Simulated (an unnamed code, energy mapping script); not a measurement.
## EuO in the rock-salt structure: energy mapping under PBEsol+U (7.8 eV) (isotropic strain to volume × 1.03)

Aim: the exchange couplings of EuO in the rock-salt structure from the energies of a few collinear orders, and the ordering temperature that they give.

Method: PBEsol with U = 7.8 eV on Eu f; plane waves, collinear spin, no spin–orbit coupling, in the unnamed code.

Report form: the programs' logs are mostly left out.

### Step 1. The structure

It takes space group Fm-3m (No. 225, cubic). Conventional cell: a = 5.236 Å, b = 5.236 Å, c = 5.236 Å, α = 90.00°, β = 90.00°, γ = 90.00°. Eu has 6 O at 2.62 Å nearest. Nearest to O lie 6 Eu at 2.62 Å. rocksalt prototype, lattice guessed from radii. Farther neighbours and most contacts between anions are not listed.

Coordinates:

```cif
data_structure
_symmetry_space_group_name_H-M 'P 1'
_symmetry_Int_Tables_number 1
_cell_length_a 3.7027
_cell_length_b 3.7027
_cell_length_c 3.7027
_cell_angle_alpha 60.000
_cell_angle_beta 60.000
_cell_angle_gamma 60.000
_cell_volume 35.90
loop_
_atom_site_label
_atom_site_type_symbol
_atom_site_fract_x
_atom_site_fract_y
_atom_site_fract_z
_atom_site_occupancy
Eu1 Eu 0.00000 0.00000 0.00000 1
O2 O 0.50000 0.50000 0.50000 1
```

This cell was built for the study (rocksalt prototype, lattice guessed from radii), not taken from an experiment; the compound need not form in this structure.

The parent cell was relaxed beforehand in the unnamed code under PBE with U = 6.9 eV on Eu f, from parallel moments.

This cell differs from the relaxed one by: isotropic strain to volume × 1.03. Atoms follow the cell and are not relaxed.

The U corrects the self-interaction that lets semilocal functionals spread d and f electrons too far. Its value here is typed, not computed.

### Step 2. Parallel start in cell A (4 atoms)

The parallel order is the zero of energy for this cell and mesh.

input.yaml reads:

```yaml
crystal:
  lattice:
    - [0.0, -2.6182305774, -2.6182305774]
    - [0.0, 2.6182305774, -2.6182305774]
    - [5.2364611548, 0.0, 0.0]
  atoms:
    - { symbol: Eu, position: [0.5, 0.5, 0.5], spin: 7.0 }
    - { symbol: Eu, position: [0.0, 0.0, 0.0], spin: 7.0 }
    - { symbol: O, position: [0.5, 0.5, 0.0] }
    - { symbol: O, position: [0.0, 0.0, 0.5] }
magnetization:
  spin_polarized: true
kpoints:
  mp_grid: { grid: [7, 7, 5] }
hamiltonian:
  xc: pbesol
  hubbard: { sites: [{ species: Eu, l: f, u_eff: 7.8 }] }
scf:
  occupations: { method: fermi_dirac, width: 0.04 }
output:
  eigenvalues: true
```

Started as:

```
$ dft run input.yaml --threads 1 --pin off --max-ram 3072MiB --backend cpu --events-out ev --progress --plain --runs-dir out
```

Run time: 64 s. Hardware: 1 thread of Arm Neoverse V2, shared host; peak memory 0.4 GiB.

The run was stopped unfinished when the time set aside for it ran out, so what it printed is not taken as a result.

### Step 3. Run 2 (parallel; cell B, 4 atoms)

A new cell needs its own zero of energy.

input.yaml, the sections that differ from step 2:

```yaml
crystal:
  lattice:
    - [0.0, -2.6182305774, -2.6182305774]
    - [-2.6182305774, 0.0, -2.6182305774]
    - [2.6182305774, 2.6182305774, -5.2364611548]
  atoms:
    - { symbol: Eu, position: [0.5, 0.5, 0.5], spin: 7.0 }
    - { symbol: Eu, position: [0.0, 0.0, 0.0], spin: 7.0 }
    - { symbol: O, position: [0.75, 0.75, 0.75] }
    - { symbol: O, position: [0.25, 0.25, 0.25] }
kpoints:
  mp_grid: { grid: [8, 8, 8] }
# magnetization, hamiltonian, scf, output: as in step 2
```

Run time: 64 s. Hardware: 1 thread; peak memory 0.56 GiB.

The run was stopped unfinished when the time set aside for it ran out, so what it printed is not taken as a result.

### Step 4. Parallel start in cell C (6 atoms)

The parallel order again, as the reference for this cell.

input.yaml, the sections that differ from step 3:

```yaml
crystal:
  lattice:
    - [0.0, 2.6182305774, 2.6182305774]
    - [0.0, 2.6182305774, -2.6182305774]
    - [-7.8546917322, -2.6182305774, 0.0]
  atoms:
    - { symbol: Eu, position: [0.0, 0.0, 0.0], spin: 7.0 }
    - { symbol: Eu, position: [0.333333333, 0.333333333, 0.666666667], spin: 7.0 }
    - { symbol: Eu, position: [0.666666667, 0.666666667, 0.333333333], spin: 7.0 }
    - { symbol: O, position: [0.833333333, 0.833333333, 0.666666667] }
    - { symbol: O, position: [0.166666667, 0.166666667, 0.333333333] }
    - { symbol: O, position: [0.5, 0.5, 0.0] }
kpoints:
  mp_grid: { grid: [7, 7, 7] }
# magnetization, hamiltonian, scf, output: as in step 3
```

The job ended after 65 s (1 thread; peak memory 0.68 GiB).

The run was stopped unfinished when the time set aside for it ran out, so what it printed is not taken as a result.

### Step 5. From energies to couplings

Each energy difference is a sum of couplings weighted by the pairs that the order reverses. A few near shells are fitted to the differences by least squares. Energies are those extrapolated to zero occupation width, not the free energies F.

No pair of orders in one cell converged with its signs kept, so no coupling can be fitted.

### Step 6. Results

```json
{
  "couplings": "not obtained"
}
```

What this shows: The runs did not converge or finish, so there are no energies to compare.

[Logs and program files are shortened in this print: banners, set-up blocks, solver, clock and traceback lines can be left out without a mark of their own.]

[Logs are printed without paths, hosts, clocks, repeated set-up lines and the standing remarks that a program may print on its own settings, such as how far it seeks lower states.]

[Hosts, paths, dates, database ids (printed as entryN), source tags and the programs' standing remarks are cut or masked in the printed files.]

[Where a cell is said to come from a database of computed structures, the database is the Materials Project.]
